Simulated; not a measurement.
## V2COS MXene under W2NCl2 MXene, AB: dipole of the cell against applied field, fitted and tested on a withheld row

System: V2COS MXene under W2NCl2 MXene, AB, 1 S, 2 V, 1 C, 1 O, 2 Cl, 2 W and 1 N in the cell. Cell as run: a = 2.899, b = 2.899, c = 32.204 Å, angles 90.0, 90.0, 120.0°, 10 atoms. From the study “Stack of V2COS MXene under W2NCl2 MXene, shifted by a third of the diagonal in a perpendicular field”.

Method: plane-wave DFT, LDA, built-in PAW; response to a field along the normal, atoms held. The program's warnings: xc potential rough in thin density. There is no gap over 0.03 eV, with or without the field. The first relaxation ran with spin and lost its moment, and the later runs have none; other magnetic states were not tried. Spin-orbit coupling is left out, which matters for the bands of elements this heavy.

The table, with one value held back:

```tsv
applied field (V/Å)	dipole of the cell (e·Å)
-0.3	-0.1398
-0.1	-0.0089
0	?
0.1	0.1219
0.5	0.3834
```

Q: What dipole of the cell should the row at applied field = 0 V/Å hold? Fit a suitable law to the other rows.

**Law.** In a weak field the induced dipole is proportional to the field, so the points should lie on a straight line whose intercept is the permanent dipole. In symbols, p = c0 + c1 F, with dipole of the cell in e·Å.

**Fit.** Least squares on 4 rows: the means are 0.05 for F and 0.08915 for the value; the sums about the means are Sxx = 0.35 and Sxy = 0.22889. So c1 = Sxy/Sxx = 0.653971 and c0 = 0.08915 − c1 × 0.05 = 0.056451.

```tsv
applied field (V/Å)	computed	fit	computed − fit
-0.3	-0.1398	-0.13974	-0.00006
-0.1	-0.0089	-0.00895	0.00005
0.1	0.1219	0.12185	0.00005
0.5	0.3834	0.38344	-0.00004
```

The slope, 0.654 e Å²/V, is the response of the cell; times 14.40 eV Å it is a polarisability volume α of 9.42 Å³. Over the cell's area of 7.28 Å², 4πα/A = 16.3 Å, which in a slab model is d (1 − 1/ε).

**Prediction.** At applied field = 0 V/Å the law predicts 0.05645 e·Å. The computed value is 0.0565 e·Å, within one unit of its last digit of the prediction. The row lies between fitted rows, so this is an interpolation. The miss is of the size of the rounding of the printed values.

Measured cost of this study's runs, whether or not they are used above (LDA, V2W2CSNCl2O, 10 atoms, k-mesh 18×18×1, cutoff 420 eV), all on 4 threads of AMD EPYC 9R14 (Zen 4), shared host:

| run | runs | wall time |
| --- | --- | --- |
| SCF, bands and DOS | 2 | 29 to 32 s each |
| SCF and bands | 3 | 17 to 18 s each |

[Logs are printed without paths, hosts, clocks, repeated set-up lines and the standing remarks that a program may print on its own settings, such as how far it seeks lower states.]

[Hosts, paths, dates, database ids (printed as entryN), source tags and the programs' standing remarks are cut or masked in the printed files.]

[Maps of the electrostatic potential energy from the program leave out the sawtooth potential of an applied field or a dipole correction, so their vacuum need not be flat; planar profiles and work functions include it.]
